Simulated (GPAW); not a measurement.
# An Ir chain with two Zn atoms in line: relaxation, then transmission at several levels

Aim: the conductance of an Ir chain with two Zn atoms in line after relaxation, and whether geometry, basis or functional moves it most.

Program: GPAW 26.7.0. Level of theory: GPAW LCAO, PAW setups; relaxation of the junction within the symmetry of its start, lead ends held, in the first sound run; inputs show where later runs differ. Results are calculated unless marked as measured.

## Step 1: The structure

The cell holds 18 atoms: 16 Ir and 2 Zn. Cell: a = 9.000 Å, b = 9.000 Å, c = 41.901 Å, α = 90.0°, β = 90.0°, γ = 90.0°. Regions: left lead, 8 atoms (8 Ir); channel, 2 atoms (2 Zn); right lead, 8 atoms (8 Ir). Vacuum lies along a and b. The structure is stacked along c, and the current runs across the ab planes.

## Step 2: Relaxation

Transmission follows bond lengths closely, so the atoms between the held lead ends are relaxed first, within whatever symmetry the start has.

Contents of run.py:

```python
import json
from ase import Atoms
from ase.constraints import FixAtoms
from ase.optimize import BFGS
from gpaw import GPAW, FermiDirac

device = Atoms(
    ['Ir', 'Ir', 'Ir', 'Ir', 'Ir', 'Ir', 'Ir', 'Ir', 'Zn', 'Zn', 'Ir', 'Ir', 'Ir', 'Ir', 'Ir', 'Ir', 'Ir', 'Ir'],
    positions=[
        [4.50000, 4.50000, 1.15000],
        [4.50000, 4.50000, 3.45000],
        [4.50000, 4.50000, 5.75000],
        [4.50000, 4.50000, 8.05000],
        [4.50000, 4.50000, 10.35000],
        [4.50000, 4.50000, 12.65000],
        [4.50000, 4.50000, 14.95000],
        [4.50000, 4.50000, 17.25000],
        [4.50000, 4.50000, 19.65050],
        [4.50000, 4.50000, 22.25050],
        [4.50000, 4.50000, 24.65100],
        [4.50000, 4.50000, 26.95100],
        [4.50000, 4.50000, 29.25100],
        [4.50000, 4.50000, 31.55100],
        [4.50000, 4.50000, 33.85100],
        [4.50000, 4.50000, 36.15100],
        [4.50000, 4.50000, 38.45100],
        [4.50000, 4.50000, 40.75100]],
    cell=[[9.0, 0.0, 0.0], [0.0, 9.0, 0.0], [0.0, 0.0, 41.901]],
    pbc=True)

device.set_constraint(FixAtoms([0, 1, 2, 3, 4, 5, 6, 11, 12, 13, 14, 15, 16, 17]))
device.calc = GPAW(mode='lcao', basis='dzp', xc='PBE', h=0.18,
                   kpts={'size': (1, 1, 2), 'gamma': True},
                   symmetry={'tolerance': 1e-3, 'extra_ids': [1, 1, 1, 1, 1, 1, 1, 0, 0, 0, 0, 1, 1, 1, 1, 1, 1, 1]},
                   occupations=FermiDirac(0.1), maxiter=250,
                   mixer=dict(beta=0.1, nmaxold=8, weight=100.0),
                   convergence=dict(density=0.0001), txt='relax.txt')
path = []
opt = BFGS(device, maxstep=0.15)
opt.attach(lambda: path.append((device.get_potential_energy(), device.positions.tolist(), device.get_forces().tolist())))
relaxed = bool(opt.run(fmax=0.05, steps=50))
json.dump(dict(relaxed=relaxed, path=path, positions=device.positions.tolist(), moments=device.get_magnetic_moments().tolist(),
               forces=device.get_forces(apply_constraint=False).tolist()), open('result.json', 'w'))
```

Command:

```
OMP_NUM_THREADS=1 OPENBLAS_NUM_THREADS=1 python run.py
```

Log:

```text
Step          Energy          fmax
BFGS:    0      -74.833830        1.156627
BFGS:    1      -74.873244        0.878832
BFGS:    2      -74.919525        0.383422
BFGS:    3      -74.924429        0.287222
BFGS:    4      -74.929477        0.100913
BFGS:    5      -74.930031        0.077221
BFGS:    6      -74.928280        0.215432
BFGS:    7      -74.930011        0.025167
```

Elapsed: 15 min, on 1 thread of Arm Neoverse V1, shared host; peak memory 2 GiB.

Step by step:

| step | energy less that of the first step (eV) | largest force (eV/Å) |
| --- | --- | --- |
| 1 | 0.0000 | 1.1566 |
| 2 | -0.0407 | 0.8788 |
| 3 | -0.0890 | 0.3834 |
| 4 | -0.0929 | 0.2872 |
| 5 | -0.0960 | 0.1009 |
| 6 | -0.0959 | 0.0772 |
| 7 | -0.0922 | 0.2154 |
| 8 | -0.0953 | 0.0252 |

The atoms that moved most (Å):

| atom | dx | dy | dz | length |
| --- | --- | --- | --- | --- |
| Zn9 | 0.000 | 0.000 | 0.081 | 0.081 |
| Zn10 | 0.000 | 0.000 | -0.081 | 0.081 |

The relaxation lowered the energy of the cell by 0.0953 eV (energies extrapolated to zero smearing; the optimiser's log prints free energies). The largest force left on a free atom is 0.025 eV/Å.

## Step 3: Double-zeta polarised basis

Localised orbitals split the wire into layers that couple to their neighbours alone, which is what the Green's function method needs; double zeta with polarisation is the usual level for numbers.

This step: GPAW LCAO, PAW setups; Landauer transmission from Green's functions with principal layers (ASE), zero bias (GPAW 26.7.0).

Contents of run.py:

```python
import json
import numpy as np
from ase import Atoms
from ase.transport.calculators import TransportCalculator
from gpaw import GPAW, FermiDirac
from gpaw.lcao.tools import get_lcao_hamiltonian
from scipy.linalg import eigh

# The junction with lead layers at both ends, along the third cell vector
device = Atoms(
    ['Ir', 'Ir', 'Ir', 'Ir', 'Ir', 'Ir', 'Ir', 'Ir', 'Zn', 'Zn', 'Ir', 'Ir', 'Ir', 'Ir', 'Ir', 'Ir', 'Ir', 'Ir'],
    positions=[
        [4.50000, 4.50000, 1.15000],
        [4.50000, 4.50000, 3.45000],
        [4.50000, 4.50000, 5.75000],
        [4.50000, 4.50000, 8.05000],
        [4.50000, 4.50000, 10.35000],
        [4.50000, 4.50000, 12.65000],
        [4.50000, 4.50000, 14.95000],
        [4.50000, 4.50000, 17.25141],
        [4.50000, 4.50000, 19.73166],
        [4.50000, 4.50000, 22.16934],
        [4.50000, 4.50000, 24.64959],
        [4.50000, 4.50000, 26.95100],
        [4.50000, 4.50000, 29.25100],
        [4.50000, 4.50000, 31.55100],
        [4.50000, 4.50000, 33.85100],
        [4.50000, 4.50000, 36.15100],
        [4.50000, 4.50000, 38.45100],
        [4.50000, 4.50000, 40.75100]],
    cell=[[9.0, 0.0, 0.0], [0.0, 9.0, 0.0], [0.0, 0.0, 41.901]],
    pbc=True)

# One principal layer of the lead: the first 5 atoms of the device
lead = Atoms(
    ['Ir', 'Ir', 'Ir', 'Ir', 'Ir'],
    positions=[
        [4.50000, 4.50000, 1.15000],
        [4.50000, 4.50000, 3.45000],
        [4.50000, 4.50000, 5.75000],
        [4.50000, 4.50000, 8.05000],
        [4.50000, 4.50000, 10.35000]],
    cell=[[9.0, 0.0, 0.0], [0.0, 9.0, 0.0], [0.0, 0.0, 11.5]],
    pbc=True)

settings = dict(mode='lcao', basis='dzp', xc='PBE', h=0.2,
                occupations=FermiDirac(0.1), maxiter=250,
                mixer=dict(beta=0.1, nmaxold=8, weight=100.0),
                convergence=dict(density=0.0001))
energies = np.arange(-2, 2 + 1e-9, 0.025)
eta = 0.0001
n1, n2 = 1, 1
# k and -k transmit alike, so half of the mesh across the current serves
mesh = [(i, j) for i in range(n1) for j in range(n2) if (i, j) <= (-i % n1, -j % n2)]
weights = np.array([1 if (i, j) == (-i % n1, -j % n2) else 2 for i, j in mesh]) / (n1 * n2)

# [... helper functions left out ...]
fermi_lead = ground_state(lead, (1, 1, 10), 'lead.txt')
fermi_device = ground_state(device, (1, 1, 2), 'device.txt')
# [... loop over the mesh left out, but for ...]
        # Shift the lead onto the potential of the device's first layer
        shift = ((H[:, 0, 0] - H0[:, 0, 0]) / S0[0, 0]).real.mean()
# [...]
kT = 8.617333e-5 * 300
bias = [0.1, 0.2, 0.5, 1.0, 1.5, 2.0]
# [... integrals and printing left out ...]
```

Log:

```text
basis functions: device 474, principal layer 135
Fermi level: lead -3.8817 eV, device -3.7364 eV; lead shifted by -0.0030 eV
largest coupling past the next layer 1.48e-06 eV, largest misfit of the first layer 0.199 eV
  E-E_F (eV)   T (one spin)  [channel counts left out]
    -2.000    1.0096e+00
    -1.975    1.0020e+00
    -1.950    1.0001e+00
    -1.925    9.9939e-01
    -1.900    9.9906e-01
    -1.875    9.9923e-01
    -1.850    9.9874e-01
    -1.825    9.9867e-01
    -1.800    9.9858e-01
    -1.775    9.9845e-01
    -1.750    9.9826e-01
    -1.725    9.9803e-01
    -1.700    9.9769e-01
    -1.675    9.9727e-01
    -1.650    9.9678e-01
    -1.625    9.9622e-01
[...]
1.825    1.0140e+00
     1.850    9.8913e-01
     1.875    9.5769e-01
     1.900    9.1785e-01
     1.925    8.6720e-01
     1.950    8.4753e-01
     1.975    8.4354e-01
     2.000    8.3951e-01
conductance at 300 K: 1.0231 G0 a cell; thermopower -0.196 uV/K
current from the zero-bias T(E) at 0.1 V: 7.9265 uA
current from the zero-bias T(E) at 0.2 V: 15.851 uA
current from the zero-bias T(E) at 0.5 V: 39.606 uA
current from the zero-bias T(E) at 1.0 V: 79.105 uA
current from the zero-bias T(E) at 1.5 V: 118.53 uA
current from the zero-bias T(E) at 2.0 V: 158.03 uA
```

Wall time 3.9 min (1 thread); peak memory 1.5 GiB.

Numbers from this step:

| Quantity | Value |
| --- | --- |
| conductance | 1.023 G₀ |
| largest coupling past the next principal layer | 1.48e-6 eV |
| largest misfit of the first principal layer | 0.1987 eV |
| shift that aligns the lead | -0.003032 eV |
| basis functions of the junction | 474 |
| basis functions of a principal layer | 135 |
| transmission at the Fermi level (one spin) | 1.023 |

One spin. The transmission, zone mean by energy, zero at the Fermi level:

| energy (eV) | transmission, zone mean |
| --- | --- |
| -2.000 | 1.01 |
| -1.900 | 0.999 |
| -1.800 | 0.999 |
| -1.700 | 0.998 |
| -1.600 | 0.996 |
| -1.500 | 0.993 |
| -1.400 | 0.991 |
| -1.300 | 0.990 |
| -1.200 | 0.991 |
| -1.100 | 0.993 |
| -1.000 | 0.995 |
| -0.900 | 0.998 |
| -0.800 | 1.000 |
| -0.700 | 1.00 |
| -0.600 | 1.00 |
| -0.500 | 1.01 |
| -0.400 | 1.01 |
| -0.300 | 1.01 |
| -0.200 | 1.02 |
| -0.100 | 1.02 |
| 0.000 | 1.02 |
| 0.100 | 1.03 |
| 0.200 | 1.03 |
| 0.300 | 1.03 |
| 0.400 | 1.03 |
| 0.500 | 1.03 |
| 0.600 | 1.03 |
| 0.700 | 1.03 |
| 0.800 | 1.04 |
| 0.900 | 1.04 |
| 1.000 | 1.05 |
| 1.100 | 1.06 |
| 1.200 | 1.07 |
| 1.300 | 1.08 |
| 1.400 | 1.09 |
| 1.500 | 1.09 |
| 1.550 | 1.09 |
| 1.600 | 1.09 |
| 1.700 | 1.08 |
| 1.800 | 1.03 |
| 1.900 | 0.918 |
| 2.000 | 0.840 |

Not self-consistent under bias; the bias window is split evenly. Current through one cell, from the zero-bias transmission against bias:

| bias (V) | current through one cell, from the zero-bias transmission (μA) |
| --- | --- |
| 0.100 | 7.93 |
| 0.200 | 15.9 |
| 0.500 | 39.6 |
| 1.000 | 79.1 |
| 1.500 | 119 |
| 2.000 | 158 |

Transmission of the three most open eigenchannels against energy, zero at the Fermi level:

| energy (eV) | channel 1 | channel 2 | channel 3 |
| --- | --- | --- | --- |
| -2.000 | 0.997 | 0.0123 | 3.9e-4 |
| -1.900 | 0.998 | 5.5e-4 | 4.4e-4 |
| -1.800 | 0.997 | 5.1e-4 | 5.1e-4 |
| -1.700 | 0.996 | 5.9e-4 | 5.9e-4 |
| -1.600 | 0.994 | 6.9e-4 | 6.9e-4 |
| -1.500 | 0.991 | 8.2e-4 | 8.2e-4 |
| -1.400 | 0.989 | 9.6e-4 | 9.6e-4 |
| -1.300 | 0.988 | 0.00113 | 0.00113 |
| -1.200 | 0.988 | 0.00133 | 0.00133 |
| -1.100 | 0.990 | 0.00156 | 0.00156 |
| -1.000 | 0.991 | 0.00183 | 0.00183 |
| -0.900 | 0.993 | 0.00216 | 0.00216 |
| -0.800 | 0.995 | 0.00256 | 0.00256 |
| -0.700 | 0.996 | 0.00308 | 0.00308 |
| -0.600 | 0.997 | 0.00376 | 0.00376 |
| -0.500 | 0.998 | 0.00466 | 0.00466 |
| -0.400 | 0.999 | 0.00583 | 0.00583 |
| -0.300 | 0.999 | 0.00732 | 0.00732 |
| -0.200 | 0.998 | 0.00913 | 0.00913 |
| -0.100 | 0.998 | 0.0112 | 0.0112 |
| 0.000 | 0.996 | 0.0134 | 0.0134 |
| 0.100 | 0.994 | 0.0155 | 0.0155 |
| 0.200 | 0.992 | 0.0175 | 0.0175 |
| 0.300 | 0.989 | 0.0194 | 0.0194 |
| 0.400 | 0.986 | 0.0212 | 0.0212 |
| 0.500 | 0.982 | 0.0233 | 0.0233 |
| 0.600 | 0.979 | 0.0259 | 0.0259 |
| 0.700 | 0.975 | 0.0291 | 0.0291 |
| 0.800 | 0.969 | 0.0334 | 0.0334 |
| 0.900 | 0.965 | 0.0388 | 0.0388 |
| 1.000 | 0.959 | 0.0456 | 0.0456 |
| 1.100 | 0.952 | 0.0535 | 0.0535 |
| 1.200 | 0.943 | 0.0626 | 0.0626 |
| 1.300 | 0.934 | 0.0721 | 0.0721 |
| 1.400 | 0.923 | 0.0817 | 0.0817 |
| 1.500 | 0.912 | 0.0904 | 0.0904 |
| 1.600 | 0.899 | 0.0964 | 0.0964 |
| 1.700 | 0.885 | 0.0963 | 0.0963 |
| 1.800 | 0.871 | 0.0815 | 0.0815 |
| 1.900 | 0.855 | 0.0312 | 0.0312 |
| 2.000 | 0.840 | 1.4e-7 | 4.3e-9 |

Couplings past the next layer reach 1.5e-6 eV, small enough to drop; the matrix elements of the cell's first layer differ from the bulk lead's by up to 0.20 eV. That layer keeps its own values in the calculation, and only beyond it is the lead taken as perfect. The Fermi levels of lead and junction count from different zeros of potential, one for each periodic cell; with both set to zero, the small remaining shift is what aligns them. Without spin-orbit coupling, which is large for these atoms, channel counts and T are those of the scalar-relativistic bands. By hand: G = 1.023 × 77.48 μS = 79.3 μS, a resistance of 12.6 kΩ; at 0.1 V a linear junction would pass 7.93 μA, and the integral over the bias window gives 7.93 μA.

## Step 4: Single-zeta polarised basis

The second zeta is dropped, the polarisation orbitals stay.

Edit run.py of step 3 so:

```diff
@@ -45,3 +45,3 @@
 
-settings = dict(mode='lcao', basis='dzp', xc='PBE', h=0.2,
+settings = dict(mode='lcao', basis='szp(dzp)', xc='PBE', h=0.2,
                 occupations=FermiDirac(0.1), maxiter=250,
```

Log:

```text
basis functions: device 264, principal layer 75
Fermi level: lead -3.5970 eV, device -3.4475 eV; lead shifted by -0.0188 eV
largest coupling past the next layer 1.48e-06 eV, largest misfit of the first layer 0.232 eV
  E-E_F (eV)   T (one spin)  [channel counts left out]
    -2.000    9.9671e-01
    -1.975    9.9251e-01
    -1.950    9.9253e-01
    -1.925    9.9259e-01
    -1.900    9.9258e-01
    -1.875    9.9245e-01
    -1.850    9.9210e-01
    -1.825    9.9176e-01
    -1.800    9.9124e-01
    -1.775    9.9065e-01
    -1.750    9.9001e-01
    -1.725    9.8937e-01
    -1.700    9.8874e-01
    -1.675    9.8815e-01
    -1.650    9.8761e-01
    -1.625    9.8713e-01
[...]
1.825    1.2923e+00
     1.850    1.2437e+00
     1.875    1.1742e+00
     1.900    1.0753e+00
     1.925    9.3338e-01
     1.950    8.2147e-01
     1.975    8.1676e-01
     2.000    8.1203e-01
conductance at 300 K: 1.0307 G0 a cell; thermopower -0.326 uV/K
current from the zero-bias T(E) at 0.1 V: 7.9855 uA
current from the zero-bias T(E) at 0.2 V: 15.971 uA
current from the zero-bias T(E) at 0.5 V: 39.925 uA
current from the zero-bias T(E) at 1.0 V: 79.875 uA
current from the zero-bias T(E) at 1.5 V: 120 uA
current from the zero-bias T(E) at 2.0 V: 160.68 uA
```

Elapsed: 2.3 min, on 1 thread; peak memory 1.4 GiB.

This step gave:

```
conductance                                 : 1.031 G₀
largest misfit of the first principal layer : 0.2324 eV
shift that aligns the lead                  : -0.01882 eV
basis functions of the junction             : 264
basis functions of a principal layer        : 75
transmission at the Fermi level (one spin)  : 1.031
```

One spin. The transmission, zone mean by energy, zero at the Fermi level:

| energy (eV) | transmission, zone mean |
| --- | --- |
| -2.000 | 0.997 |
| -1.800 | 0.991 |
| -1.600 | 0.987 |
| -1.400 | 0.985 |
| -1.200 | 0.990 |
| -1.000 | 0.997 |
| -0.800 | 1.00 |
| -0.600 | 1.01 |
| -0.400 | 1.01 |
| -0.200 | 1.02 |
| 0.000 | 1.03 |
| 0.200 | 1.04 |
| 0.400 | 1.05 |
| 0.600 | 1.06 |
| 0.800 | 1.09 |
| 1.000 | 1.12 |
| 1.200 | 1.18 |
| 1.400 | 1.25 |
| 1.600 | 1.34 |
| 1.700 | 1.37 |
| 1.800 | 1.33 |
| 2.000 | 0.812 |

Not self-consistent under bias; the bias window is split evenly. Table of current through one cell, from the zero-bias transmission by bias:

| bias (V) | current through one cell, from the zero-bias transmission (μA) |
| --- | --- |
| 0.100 | 7.99 |
| 0.200 | 16.0 |
| 0.500 | 39.9 |
| 1.000 | 79.9 |
| 1.500 | 120 |
| 2.000 | 161 |

The transmission of the three most open eigenchannels by energy, zero at the Fermi level:

| energy (eV) | channel 1 | channel 2 | channel 3 |
| --- | --- | --- | --- |
| -2.000 | 0.996 | 3.8e-4 | 3.8e-4 |
| -1.900 | 0.992 | 4.3e-4 | 4.3e-4 |
| -1.800 | 0.990 | 5.0e-4 | 5.0e-4 |
| -1.700 | 0.988 | 5.9e-4 | 5.9e-4 |
| -1.600 | 0.985 | 6.9e-4 | 6.9e-4 |
| -1.500 | 0.984 | 8.3e-4 | 8.3e-4 |
| -1.400 | 0.983 | 9.9e-4 | 9.9e-4 |
| -1.300 | 0.985 | 0.00119 | 0.00119 |
| -1.200 | 0.987 | 0.00141 | 0.00141 |
| -1.100 | 0.991 | 0.00167 | 0.00167 |
| -1.000 | 0.993 | 0.00198 | 0.00198 |
| -0.900 | 0.995 | 0.00236 | 0.00236 |
| -0.800 | 0.997 | 0.00284 | 0.00284 |
| -0.700 | 0.998 | 0.00348 | 0.00348 |
| -0.600 | 0.998 | 0.00434 | 0.00434 |
| -0.500 | 0.999 | 0.00552 | 0.00552 |
| -0.400 | 0.999 | 0.00712 | 0.00712 |
| -0.300 | 0.998 | 0.00924 | 0.00924 |
| -0.200 | 0.997 | 0.0119 | 0.0119 |
| -0.100 | 0.996 | 0.0151 | 0.0151 |
| 0.000 | 0.994 | 0.0185 | 0.0185 |
| 0.100 | 0.991 | 0.0218 | 0.0218 |
| 0.200 | 0.990 | 0.0251 | 0.0251 |
| 0.300 | 0.988 | 0.0283 | 0.0283 |
| 0.400 | 0.986 | 0.0317 | 0.0317 |
| 0.500 | 0.983 | 0.0358 | 0.0358 |
| 0.600 | 0.980 | 0.0410 | 0.0410 |
| 0.700 | 0.975 | 0.0480 | 0.0480 |
| 0.800 | 0.972 | 0.0570 | 0.0570 |
| 0.900 | 0.966 | 0.0686 | 0.0686 |
| 1.000 | 0.959 | 0.0829 | 0.0829 |
| 1.100 | 0.950 | 0.0999 | 0.0999 |
| 1.200 | 0.939 | 0.120 | 0.120 |
| 1.300 | 0.927 | 0.142 | 0.142 |
| 1.400 | 0.914 | 0.168 | 0.168 |
| 1.500 | 0.899 | 0.198 | 0.198 |
| 1.600 | 0.883 | 0.228 | 0.228 |
| 1.700 | 0.867 | 0.250 | 0.250 |
| 1.800 | 0.849 | 0.238 | 0.238 |
| 1.900 | 0.831 | 0.122 | 0.122 |
| 2.000 | 0.812 | 6.8e-8 | 6.6e-8 |

The conductance, 1.03 G₀, lies 0.7 % above that of the dzp run.

## Step 5: GPAW, sz: basis = "sz(dzp)"

One function for each valence shell of the setup, as for a first survey of a large system.

Edit run.py of step 4 so:

```diff
@@ -45,3 +45,3 @@
 
-settings = dict(mode='lcao', basis='szp(dzp)', xc='PBE', h=0.2,
+settings = dict(mode='lcao', basis='sz(dzp)', xc='PBE', h=0.2,
                 occupations=FermiDirac(0.1), maxiter=250,
```

Log:

```text
basis functions: device 210, principal layer 60
Fermi level: lead -3.6006 eV, device -3.4627 eV; lead shifted by -0.0190 eV
largest coupling past the next layer 1.47e-06 eV, largest misfit of the first layer 0.138 eV
  E-E_F (eV)   T (one spin)  [channel counts left out]
    -2.000    9.8717e-01
    -1.975    9.8687e-01
    -1.950    9.8640e-01
[...]
1.975    7.9486e-01
     2.000    7.8891e-01
conductance at 300 K: 1.0235 G0 a cell; thermopower -0.3158 uV/K
current from the zero-bias T(E) at 0.1 V: 7.9301 uA
current from the zero-bias T(E) at 0.2 V: 15.861 uA
current from the zero-bias T(E) at 0.5 V: 39.666 uA
current from the zero-bias T(E) at 1.0 V: 79.412 uA
current from the zero-bias T(E) at 1.5 V: 119.33 uA
current from the zero-bias T(E) at 2.0 V: 159.74 uA
```

The job ended after 1.9 min (1 thread; peak memory 1.4 GiB).

Numbers from this step:

```
conductance                                    : 1.023 G₀
largest coupling past the next principal layer : 1.47e-6 eV
largest misfit of the first principal layer    : 0.1384 eV
shift that aligns the lead                     : -0.01900 eV
basis functions of the junction                : 210
basis functions of a principal layer           : 60
transmission at the Fermi level (one spin)     : 1.023
```

The conductance equals that of the dzp run to 0.2 %.

## Step 6: LDA in the dzp basis: xc = "LDA"

Back in the dzp basis, the functional changes from PBE to LDA, to set the spread between functionals beside that between bases.

Edit run.py of step 5 so:

```diff
@@ -45,3 +45,3 @@
 
-settings = dict(mode='lcao', basis='sz(dzp)', xc='PBE', h=0.2,
+settings = dict(mode='lcao', basis='dzp', xc='LDA', h=0.2,
                 occupations=FermiDirac(0.1), maxiter=250,
```

Log:

```text
basis functions: device 474, principal layer 135
Fermi level: lead -4.1773 eV, device -4.0253 eV; lead shifted by -0.0078 eV
largest coupling past the next layer 1.53e-06 eV, largest misfit of the first layer 0.200 eV
  E-E_F (eV)   T (one spin)  [channel counts left out]
    -2.000    1.0003e+00
    -1.975    9.9891e-01
    -1.950    9.9828e-01
[...]
1.975    8.4518e-01
     2.000    8.4115e-01
conductance at 300 K: 1.0246 G0 a cell; thermopower -0.2186 uV/K
current from the zero-bias T(E) at 0.1 V: 7.9385 uA
current from the zero-bias T(E) at 0.2 V: 15.875 uA
current from the zero-bias T(E) at 0.5 V: 39.664 uA
current from the zero-bias T(E) at 1.0 V: 79.204 uA
current from the zero-bias T(E) at 1.5 V: 118.66 uA
current from the zero-bias T(E) at 2.0 V: 158.17 uA
```

Wall time 3.9 min (1 thread); peak memory 1.5 GiB.

Numbers from this step:

```yaml
conductance: 1.025 G₀
largest_coupling_past_the_next_principal_layer: 1.53e-6 eV
largest_misfit_of_the_first_principal_layer: 0.2005 eV
shift_that_aligns_the_lead: -0.007762 eV
basis_functions_of_the_junction: 474
basis_functions_of_a_principal_layer: 135
transmission_at_the_fermi_level_one_spin: 1.025
```

One spin. The transmission, zone mean by energy, zero at the Fermi level:

| energy (eV) | transmission, zone mean |
| --- | --- |
| -2.000 | 1.00 |
| -1.900 | 0.998 |
| -1.800 | 0.997 |
| -1.700 | 0.996 |
| -1.600 | 0.993 |
| -1.500 | 0.990 |
| -1.400 | 0.988 |
| -1.300 | 0.988 |
| -1.200 | 0.988 |
| -1.100 | 0.991 |
| -1.000 | 0.994 |
| -0.900 | 0.996 |
| -0.800 | 0.999 |
| -0.700 | 1.00 |
| -0.600 | 1.00 |
| -0.500 | 1.01 |
| -0.400 | 1.01 |
| -0.300 | 1.01 |
| -0.200 | 1.02 |
| -0.100 | 1.02 |
| 0.000 | 1.02 |
| 0.100 | 1.03 |
| 0.200 | 1.03 |
| 0.300 | 1.03 |
| 0.400 | 1.03 |
| 0.500 | 1.03 |
| 0.600 | 1.03 |
| 0.700 | 1.04 |
| 0.800 | 1.04 |
| 0.900 | 1.04 |
| 1.000 | 1.05 |
| 1.100 | 1.06 |
| 1.200 | 1.07 |
| 1.300 | 1.07 |
| 1.400 | 1.08 |
| 1.500 | 1.08 |
| 1.525 | 1.08 |
| 1.600 | 1.08 |
| 1.700 | 1.06 |
| 1.800 | 1.01 |
| 1.900 | 0.887 |
| 2.000 | 0.841 |

The conductance equals that of the dzp run to 0.2 %.

(Continued in part 2 of 2.)

[Logs are printed without paths, hosts, clocks, repeated set-up lines and the standing remarks that a program may print on its own settings, such as how far it seeks lower states.]

[Hosts, paths, dates, database ids (printed as entryN), source tags and the programs' standing remarks are cut or masked in the printed files.]
